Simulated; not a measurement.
# Gate voltage at the highest density: alpha-In2Te3 ferroelectric layer

A layer charged from two gates alike needs a voltage that grows with the carrier density; the slope is e over the total capacitance.

How it was computed: unnamed code, plane waves with PAW datasets (the program's set soft_2), PBE-D3(BJ); isolated slab, charged sheets 5 Å from the outer atoms behind model barriers, atoms held, Fermi-Dirac smearing of 0.02585 eV. The voltage is that of the gates (their mean) against the layer's Fermi level, from the uncharged case, which has a gap of 0.73 eV.

```
  run  added electrons (10¹³ per cm²)  gate voltage (V)
run 1                            1.00              0.70
run 2                            3.00              1.41
run 3                            6.00              2.44
run 4                           10.00                 ?
```

Q: Estimate the withheld value from the rows shown.

A least-squares line through the 3 rows shown has slope 0.3476 and intercept 0.3580; no row lies more than 0.01 V off it. The capacitance is 1.602/0.3476 = 4.61 µF/cm², against 3.54 µF/cm² for plates 5 Å apart in vacuum on both sides; it is the larger, as where the added charge has its centre outside the outer atoms (not examined here). The intercept is mostly the shift of the Fermi level from inside the gap to the band edge. At 10.00 it gives 0.3476 × 10.00 + 0.3580 = 3.83 V, beyond the rows fitted. Rounding and scatter of the rows alone allow about ±0.025 V there.

The run itself gives 3.80 V: a miss of −0.03 V, or 0.8 % of the value. The capacitance rises a little towards the highest density.

Caveats: The gates are model sheets, not atoms, and low densities sample few k-points. Spin-orbit coupling is left out, which changes the bands of elements this heavy.

Measured cost of this study's runs, whether or not they are used above (PBE-D3(BJ), In2Te3, 5 atoms, cutoff 420 eV), all on 4 threads of AMD EPYC 9R14 (Zen 4), shared host:

| run | charge | k-mesh | wall time |
| --- | --- | --- | --- |
| cell relaxation | 0 | 12×12×1 | 75 s |
| SCF, bands and DOS | 0 | 36×36×1 | 1.7 min |
| SCF and bands | -0.016226 | 36×36×1 | 1.8 min |
| SCF and bands | -0.04868 | 36×36×1 | 1.7 min |
| SCF and bands | -0.09736 | 36×36×1 | 1.7 min |
| SCF and bands | -0.162266 | 36×36×1 | 96 s |
| SCF and bands | +0.016226 | 36×36×1 | 1.9 min |
| SCF and bands | +0.04868 | 36×36×1 | 1.9 min |
| SCF, bands and DOS | +0.09736 | 36×36×1 | 1.9 min |
| SCF, bands and DOS | +0.162266 | 36×36×1 | 1.9 min |

[Logs are printed without paths, hosts, clocks, repeated set-up lines and the standing remarks that a program may print on its own settings, such as how far it seeks lower states.]
